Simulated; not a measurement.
**Pd(100) slab, 3 layers: phonon inputs changed**

Wanted: the effect of changed and faulty phonon settings on Pd(100) slab, 3 layers.

Calculated with an electronic-structure code; DFT PBEsol, scalar-relativistic, plane waves, PAW; PAW set soft_1.

## 1. The starting structure

The cell holds 3 atoms: 3 Pd. Its edges and angles: a = 2.638 Å, b = 2.638 Å, c = 31.580 Å, α = 90.0°, β = 90.0°, γ = 90.0°. It derives from Pd. Vacuum lies along c.

As a file:

```cif
data_structure
_symmetry_space_group_name_H-M 'P 1'
_symmetry_Int_Tables_number 1
_cell_length_a 2.6384
_cell_length_b 2.6384
_cell_length_c 31.5800
_cell_angle_alpha 90.000
_cell_angle_beta 90.000
_cell_angle_gamma 90.000
_cell_volume 219.84
loop_
_atom_site_label
_atom_site_type_symbol
_atom_site_fract_x
_atom_site_fract_y
_atom_site_fract_z
_atom_site_occupancy
Pd1 Pd 0.00000 0.00000 0.20373 1
Pd2 Pd 0.50000 0.50000 0.26742 1
Pd3 Pd 0.00000 0.00000 0.33110 1
```

## 2. Modes at Γ

The cell comes from relaxations at this level that are not shown. The zone centre comes first: it holds the modes that light can see, as far as symmetry allows. No field response is asked, since the mesh shows no gap.

Contents of input.yaml:

```yaml
crystal:
  lattice:
    - [1.8656451159, 1.8656451159, 0.0]
    - [-1.8656451159, 1.8656451159, 0.0]
    - [0.0, 0.0, 31.58000692]
  atoms:
    - { symbol: Pd, position: [0.0, 0.0, 0.2037319418] }
    - { symbol: Pd, position: [0.5, 0.5, 0.2674160275] }
    - { symbol: Pd, position: [0.0, 0.0, 0.3311001132] }
  periodic: [true, true, false]
kpoints:
  mp_grid: { grid: [16, 16, 1] }
hamiltonian:
  xc: pbesol
  pseudopotentials: { kind: paw, paw: { folder: soft_1 }, xc_functional: pbe }
scf:
  occupations: { method: methfessel_paxton, width: 0.2 }
output:
  eigenvalues: true
phonons:
  method: dfpt
```

Launch:

```console
$ dft run input.yaml --threads 4 --pin off --max-ram 16384MiB --backend cpu --events-out ev --progress --plain --runs-dir out
```

Numbers of over 12 decimals in the logs are rounded to 6 here.

The program printed:

```text
Warning: crystal.symmetry: narrowed to the stabiliser of the run's FFT grids — unitary ops 16 → 8. A phonons.method: dfpt run fills in the rows of the dynamical matrix that it does not solve by its symmetry operations, which is exact only for operations that map its FFT grids onto themselves: filled in by any other, the frequencies could depend on the order in which like atoms are typed, or, by more than the grids' own error, on where the crystal sits among the grids' points. Excluded: 8 operations. The run can therefore solve more perturbations, solve them on more k-points, or both, and cost more. [rest of the remark cut]
Engine: dft, aarch64-unknown-linux-gnu
Pseudopotentials: kind: paw
Pseudopotential: Pd, paw, valence charge 18, recommended cutoff 420 eV (normal), soft_1/Pd.paw
Functional definition: PBEsol
  exchange = pbesol_x
  correlation = pbesol_c
Crystal: 3 atoms, lattice volume = 219.837 Å³
Basis set: ecut = 420 eV, 4317 PW (Γ), exchange–correlation on 36×36×432 points (8 copies of the dense FFT grid, shifted against one another)
Bands: 33, of which v1, the nominal top of the filled ones, is band 27 counted from 1 (26 counted from 0)
Symmetry: 16 space group operations
k-points: 73 of 256 (irreducible under 2 space group operations, time reversal used)
Non-local potential: Pd, projectors of the file, l = 0: 2, l = 1: 2, l = 2: 2, l = 3: 1
PAW form: soft (Blöchl's): semilocal exchange-correlation on the pseudo side does not see the compensation charge
PAW frozen core: Pd, regenerated for the run's functional, and the local potential with it (the file was generated under x = pbe(κ = 0.804, μ = 0.219515), c = pbe(β = 0.066725))
PAW one-centre angular grid: Pd, 590 points (default); XC on 64 Gauss nodes
Initial density: superposition of atomic densities (neutral atoms: chi_scale 0, normalization atom)
Initial wavefunctions: pseudopotential atomic-orbital guess
Functional: x = pbesol(κ = 0.804, μ = 0.123457), c = pbesol(β = 0.046)
SCF iter   1: F=—  HF=-20721.787961 eV  |F-HF|=—  |Δ(HF+E_count)|=         —  Δρ=7.87e-2  dr2=1.66e1  ethr=3.10e-3  ⟨swp⟩=14.3  Hψ=17204  notcnv=0
preconditioner: auto → LDOS  [metal: Δε(μ)=0.003 eV  Ē_g=6.436 eV  σ=0.200 eV  W_gap=0.01  n_scr=20 (ndim 8)  ℏωp=13.7 eV  f_vac=0.759  D(μ)=5.19/eV (n_scr^D=20)  β→1.0]
SCF iter   2: F=—  HF=-20723.278882 eV  |F-HF|=—  |Δ(HF+E_count)|=    1.49e0  S|Δr|=    0.00e0  Δρ=9.62e-2  dr2=1.72e1  ethr=3.10e-3  ⟨swp⟩=4.7  Hψ=8177  notcnv=0  defer=39
SCF iter   3: F=—  HF=-20718.458544 eV  |F-HF|=—  |Δ(HF+E_count)|=    4.82e0  S|Δr|=    0.00e0  Δρ=1.53e-2  dr2=4.13e-1  ethr=3.10e-3  ⟨swp⟩=3.4  Hψ=6542  notcnv=0  defer=64
SCF iter   4: F=—  HF=-20718.399993 eV  |F-HF|=—  |Δ(HF+E_count)|=   5.86e-2  S|Δr|=    0.00e0  Δρ=2.89e-3  dr2=1.23e-1  ethr=7.64e-4  ⟨swp⟩=3.4  Hψ=6313  notcnv=0  defer=48
SCF iter   5: F=—  HF=-20718.393800 eV  |F-HF|=—  |Δ(HF+E_count)|=   6.19e-3  S|Δr|=    0.00e0  Δρ=1.96e-3  dr2=2.52e-2  ethr=2.27e-4  ⟨swp⟩=2.2  Hψ=3832  notcnv=0  defer=48
SCF iter   6: F=—  HF=-20718.393475 eV  |F-HF|=—  |Δ(HF+E_count)|=   3.25e-4  S|Δr|=    0.00e0  Δρ=9.81e-4  dr2=4.55e-3  ethr=4.67e-5  ⟨swp⟩=2.2  Hψ=3527  notcnv=0  defer=48
SCF iter   7: F=—  HF=-20718.393372 eV  |F-HF|=—  |Δ(HF+E_count)|=   1.03e-4  S|Δr|=    0.00e0  Δρ=3.76e-4  dr2=2.73e-4  ethr=8.43e-6  ⟨swp⟩=2.7  Hψ=3830  notcnv=0  defer=48
SCF iter   8: F=—  HF=-20718.393417 eV  |F-HF|=—  |Δ(HF+E_count)|=   4.46e-5  S|Δr|=    0.00e0  Δρ=1.26e-4  dr2=3.24e-5  ethr=5.06e-7  ⟨swp⟩=3.4  Hψ=5316  notcnv=0  defer=48
SCF iter   9: F=—  HF=-20718.393416 eV  |F-HF|=—  |Δ(HF+E_count)|=   4.43e-7  S|Δr|=    0.00e0  Δρ=3.85e-5  dr2=2.41e-6  ethr=6.01e-8  ⟨swp⟩=3.4  Hψ=4764  notcnv=0  defer=48
SCF iter  10: F=—  HF=-20718.393546 eV  |F-HF|=—  |Δ(HF+E_count)|=   1.30e-4  S|Δr|=    0.00e0  Δρ=5.90e-6  dr2=8.55e-8  ethr=4.46e-9  ⟨swp⟩=3.3  Hψ=5563  notcnv=0  defer=48
SCF iter  11: F=—  HF=-20718.393547 eV  |F-HF|=—  |Δ(HF+E_count)|=   4.75e-8  S|Δr|=    0.00e0  Δρ=1.95e-6  dr2=1.74e-8  ethr=1.58e-10  ⟨swp⟩=4.2  Hψ=6248  notcnv=0  defer=48
SCF iter  12: F=—  HF=-20718.393547 eV  |F-HF|=—  |Δ(HF+E_count)|=   2.57e-8  S|Δr|=    0.00e0  Δρ=5.61e-7  dr2=6.62e-10  ethr=3.22e-11  ⟨swp⟩=3.1  Hψ=4481  notcnv=0  defer=48
SCF iter  13: F=—  HF=-20718.393547 eV  |F-HF|=—  |Δ(HF+E_count)|=   4.83e-9  S|Δr|=    0.00e0  Δρ=1.51e-7  dr2=1.13e-10  ethr=1.23e-12  ⟨swp⟩=3.8  Hψ=6105  notcnv=0  defer=48
SCF iter  14: F=-20718.393547 eV  HF=-20718.393547 eV  |F-HF|=2.55e-11  |Δ(HF+E_count)|=  7.53e-10  S|Δr|=    0.00e0  Δρ=2.42e-8  dr2=1.82e-12  ethr=1.00e-12  ⟨swp⟩=23.7  Hψ=23392  notcnv=0
SCF 1 converged in 14 iterations: F = -20718.393547 eV  dr2 = 1.82e-12
  greatest PAW one-centre occupation: 0.999 electrons in one spin orbital (limit 2), on the Pd atom at site 2 (counted from 0), in its partial waves of l = 0
DFPT response loops at Γ: preconditioner auto → none (partly filled bands, converged f_vac=0.753); β = 0.50; Broyden in place of MSR1
SCF converged after 14 iterations
Stability not checked: this state was not tested for a lower state beside it, because cold or Methfessel-Paxton smearing, or corrected tetrahedra, fill the levels in a way that the test cannot read (fill_not_monotonic; see scf.lower_state_search)
Free energy (F): -20718.393547 eV
Harris-Foulkes:  -20718.393547 eV  (|F-HF|=2.55e-11)
Internal energy: -20718.391163 eV  (E = F + TS)
E sigma→0 (E₀):  -20718.392951 eV
Entropy (-TS):   -0.002384 eV (-0.795 meV/atom)
Fermi energy:    -5.286495 eV
Step filling:    the computed levels leave a gap of 0.0309 eV = 0.2 smearing widths at the electron count; against every level under it full and every level over it empty, smearing changes F+E_penalty+E_count by +6.041 meV and its σ→0 estimate by +6.637 meV
--- Per-component energies (eV) ---
  E_band       = -1754.115086
  E_kinetic    = 1347.155285
  E_local      = -231219.915454  (includes V_loc(G=0)·N_el)
  E_nonlocal   = 1119.318827
  E_hartree    = 114401.903321
  E_xc         = -411.676763
  E_vxc        = -522.332175  (∫ρ·V_xc dr)
  E_paw        = -11236.916939  (= ΣΔE_a)
  E_vpaw       = -1282.148985  (= ΣTr[D̂ρ^β])
  E_aug_tail   = 0.000647  (compensation charges beyond the density's cutoff)
  E_ewald      = 105280.832337
  E_core_change = 0.907576  (= ΣΔE_core)
  E_smearing   = -0.002384  (= −TS)
  E_closure    = 0.000000  (closes the sum)
  Σ components = -20718.393547   (vs F -20718.393547, Δ=0.00e0)
--- Band table (eV; the first three rows and the last of 73) ---
  k-point 0: bands = [... 23 lower, -6.1556, -5.8723, -5.3787, -5.1728, -5.1728, -5.1480, -5.0238, -3.2416, ... 2 higher]
  k-point 1: bands = [... 23 lower, -6.2367, -5.8482, -5.4797, -5.4308, -5.2051, -5.1328, -4.7697, -2.8929, ... 2 higher]
  k-point 2: bands = [... 23 lower, -6.4272, -5.8369, -5.8229, -5.6794, -5.3427, -5.1015, -4.2518, -2.1574, ... 2 higher]
  k-point 72: bands = [... 23 lower, -5.4689, -4.5620, -4.2973, -4.2968, 0.0366, 0.0366, 3.0986, 3.0986, ... 2 higher]
--- Phonons (Γ-DFPT): 6 representative perturbations + reference, on 73 of 256 k-points (Σ response iterations 37) ---
  ASR residual: 3.475e-5 → 0.000e0 eV/Å²; symmetrization residual: 2.703e-5 eV/Å²
  The last average, over the group as it would stand without the narrowing to the FFT grids, took up to 4.110e-6 eV/Å² of the zone centre's force constants
  ASR residual per site (eV/Å²): 2.66e-5 3.38e-5 3.47e-5
  Γ frequencies (cm⁻¹): 0.00 0.00 0.00 68.96 68.96 123.19 133.74 133.74 206.44
  non-analytic LO–TO correction: not included (Born effective charges unavailable; polar crystals: no LO–TO splitting at Γ)
```

It took 2.4 min on 4 threads of Arm Neoverse V1, shared host; peak memory 1.5 GiB.

The column dr2 measures how far the density is from self-consistency, as an energy; F and HF (Harris–Foulkes) agree once it is small.

This step gave:

* gap on the k-mesh: 0 eV
* sum-rule residual before enforcement: 3.47e-5 eV/Å²
* point group: 4/mmm
* area per atom: 2.32 Å²
* highest optical mode at the zone centre (no LO-TO term): 206.4 cm⁻¹
* lowest optical zone-centre mode: 68.96 cm⁻¹

Patterns of degenerate modes are one choice out of their space. Modes at Γ:

```csv
mode,frequency (cm⁻¹),symmetry
1,0.0,acoustic
2,0.0,acoustic
3,0.0,acoustic
4,69.0,Eg
5,69.0,Eg
6,123.2,A1g
7,133.7,Eu
8,133.7,Eu
9,206.4,A2u
```

Displacements in mode 4 (69.0 cm⁻¹), the largest set to 1:
```
Pd1 -1.00  0.00  0.00
Pd2  0.00  0.00  0.00
Pd3  1.00  0.00  0.00
```

Displacements in mode 6 (123.2 cm⁻¹), the largest set to 1:
```
Pd1  0.00  0.00 -1.00
Pd2  0.00  0.00  0.00
Pd3  0.00  0.00  1.00
```

Before it was imposed, the acoustic sum rule was missed by 3.5e-5 eV/Å². Small misses are needed for a sound result but don't prove that mesh and cutoff are converged. The lowest optical mode is real, 69.0 cm⁻¹.

## 3. The dispersion

Stability and thermal properties need the whole zone. Linear response on a 4×4×1 q mesh gives force constants as far as a supercell of that size would.

input.yaml: that of step 2 with these lines changed.

```diff
@@ -21 +21,6 @@
   method: dfpt
+  qmesh: [4, 4, 1]
+  temperatures: { t_max: 1000, t_step: 50 }
+  qpath:
+    path: [[0.0, 0.0, 0.0], [0.0, 0.5, 0.0], [0.5, 0.5, 0.0], [0.0, 0.0, 0.0]]
+    npoints: 10
```

The program printed:

```text
[...]
Crystal: 3 atoms, lattice volume = 219.837 Å³
Basis set: ecut = 420 eV, 4317 PW (Γ), exchange–correlation on 36×36×432 points (8 copies of the dense FFT grid, shifted against one another)
Bands: 33, of which v1, the nominal top of the filled ones, is band 27 counted from 1 (26 counted from 0)
Symmetry: 16 space group operations
k-points: 45 of 256 (irreducible under 8 space group operations)
[...]
SCF iter   1: F=—  HF=-20721.788012 eV  |F-HF|=—  |Δ(HF+E_count)|=         —  Δρ=7.87e-2  dr2=1.66e1  ethr=3.10e-3  ⟨swp⟩=14.7  Hψ=10761  notcnv=0
[...]
SCF iter  14: F=-20718.393547 eV  HF=-20718.393547 eV  |F-HF|=2.36e-10  |Δ(HF+E_count)|=  7.46e-10  S|Δr|=    0.00e0  Δρ=1.99e-8  dr2=1.61e-12  ethr=1.00e-12  ⟨swp⟩=24.3  Hψ=14472  notcnv=0
SCF 1 converged in 14 iterations: F = -20718.393547 eV  dr2 = 1.61e-12
[...]
phonons: the bands overlap, so this run is a metal and interpolates without the dipole-dipole term. If the crystal is really an insulator or semiconductor, its LO-TO splitting is missing
NSCF: frozen V_eff on 45 k-points
[...]
DFPT response loops at q = (0, 0, 0) (fractional): preconditioner auto → none (partly filled bands, converged f_vac=0.753); β = 0.50; Broyden in place of MSR1
[...]
SCF converged after 14 iterations
[...]
Free energy (F): -20718.393547 eV
[...]
Internal energy: -20718.391163 eV  (E = F + TS)
E sigma→0 (E₀):  -20718.392951 eV
Entropy (-TS):   -0.002384 eV (-0.795 meV/atom)
Fermi energy:    -5.286494 eV
[...]
--- Band table (eV; the first three rows and the last of 45) ---
  k-point 0: bands = [... 23 lower, -6.1556, -5.8723, -5.3787, -5.1728, -5.1728, -5.1480, -5.0238, -3.2416, ... 2 higher]
  k-point 1: bands = [... 23 lower, -6.2367, -5.8482, -5.4797, -5.4308, -5.2051, -5.1328, -4.7697, -2.8929, ... 2 higher]
  k-point 2: bands = [... 23 lower, -6.4272, -5.8369, -5.8229, -5.6794, -5.3427, -5.1015, -4.2518, -2.1574, ... 2 higher]
  k-point 44: bands = [... 23 lower, -5.4689, -4.5620, -4.2973, -4.2968, 0.0366, 0.0366, 3.0986, 3.0986, ... 2 higher]
--- Phonons (Γ-DFPT): 6 representative perturbations + reference (Σ response iterations 34) ---
  ASR residual: 4.274e-5 → 0.000e0 eV/Å²; symmetrization residual: 2.033e-5 eV/Å²
[...]
ASR residual per site (eV/Å²): 3.13e-5 1.31e-5 4.27e-5
  Γ frequencies (cm⁻¹): 0.00 0.00 0.00 68.96 68.96 123.19 133.74 133.74 206.44
--- Phonons (arbitrary-q DFPT): 6 irreducible q on the 4×4×1 mesh ---
  q = [0.0000, 0.0000, 0.0000] (star 1, of the zone-centre solve; hermiticity 3.66e-6, symmetrization 1.39e-12, taken by the last average 5.10e-7): -0.00 -0.00 0.00 68.96 68.96 123.19 133.74 133.74 206.44
  q = [0.0000, 0.2500, 0.0000] (star 4, 6 solved perturbations in 1200 linear systems a pass and spin channel, the states on 256 of 256 k-point pairs; hermiticity 4.80e-6, symmetrization 1.33e-9, taken by the last average 9.64e-7): 25.03 56.77 70.22 90.45 122.77 129.42 149.23 195.95 200.20
[...]
q = [0.2500, 0.2500, 0.0000] (star 4, 9 solved perturbations on 136 of 256 k-point pairs; hermiticity 4.88e-6, symmetrization 1.54e-9, taken by the last average 4.62e-7): 78.42 87.02 122.83 130.23 143.11 144.18 182.43 189.22 193.01
[...]
sum rule: each row above includes the acoustic sum rule's correction from the zone centre's row sums; it moved no ω² by more than (0.33 cm⁻¹)²
  mesh force constants: q→R imaginary residual 1.72e-18; ASR residual 4.274e-5 → 0.000e0 eV/Å²; symmetrization residual 3.553e-15 eV/Å²
  interpolated dispersion: 31 rows × 9 modes
  density of states and harmonic sums: on the 24×24×1 q-mesh, interpolated from the force constants of a 4×4×1 supercell (no non-analytic term)
  largest difference from the sums on the solved wave vectors: F 4.84e-2 eV, S 6.41e-5 and C_V 1.57e-5 eV/K
  zero-point energy: 0.076287 eV/cell   skipped modes (ω ≤ 0): 3   left out of the sums: 5.79e-4 of the cell's modes: C_V's classical limit lies that fraction below 3 k_B per atom; for a crystal, a wire or a layer, F and S can be off by more, and a phonons.interpolated_qmesh denser along its periods is the remedy for the sampling
```

Run time: 23 min. Hardware: 4 threads; peak memory 3.5 GiB; 90 min of CPU time.

This step gave:

```yaml
sum_rule_residual_before_enforcement: 4.27e-5 eV/Å²
lowest_frequency_on_the_path: 0 cm⁻¹
highest_frequency_on_the_path_or_at_a_solved_wavevector: 243.8 cm⁻¹
mean_frequency: 136.8 cm⁻¹
lowest_mode_on_the_q_mesh_acoustic_modes_at_gamma_apart: 25.03 cm⁻¹
zero_point_energy_per_atom: 25.43 meV
heat_capacity_at_300_k: 23.93 J/(mol atoms K)
vibrational_entropy_at_300_k: 38.61 J/(mol atoms K)
```

Frequencies (cm⁻¹) solved at each irreducible wavevector; negative means imaginary. Frequencies by wavevector, by row:

```csv
q in reciprocal lattice units,star,mode 1,mode 2,mode 3,mode 4,mode 5,mode 6,mode 7,mode 8,mode 9
0 0 0,1,0,0,0,69,69,123.2,133.7,133.7,206.4
0 0.25 0,4,25,56.8,70.2,90.5,122.8,129.4,149.2,195.9,200.2
0 -0.5 0,2,57.9,71.1,97.4,102.6,106.7,126,194.5,217.5,243.8
0.25 0.25 0,4,78.4,87,122.8,130.2,143.1,144.2,182.4,189.2,193
0.25 -0.5 0,4,83.8,111.9,131.9,132.7,142.4,160.4,201.8,207.6,239.7
-0.5 -0.5 0,1,63.9,105.4,147.5,179.6,179.6,190.2,190.2,233.5,233.5
```

Symmetry leaves 6 wavevectors to solve. The lowest mode among them, the acoustic zeros apart, lies at q = (0, 0.25, 0) and is real, 25.0 cm⁻¹.

(Part 1 of 2 ends here.)

[Logs are printed without paths, hosts, clocks, repeated set-up lines and the standing remarks that a program may print on its own settings, such as how far it seeks lower states.]

[Hosts, paths, dates, database ids (printed as entryN), source tags and the programs' standing remarks are cut or masked in the printed files.]
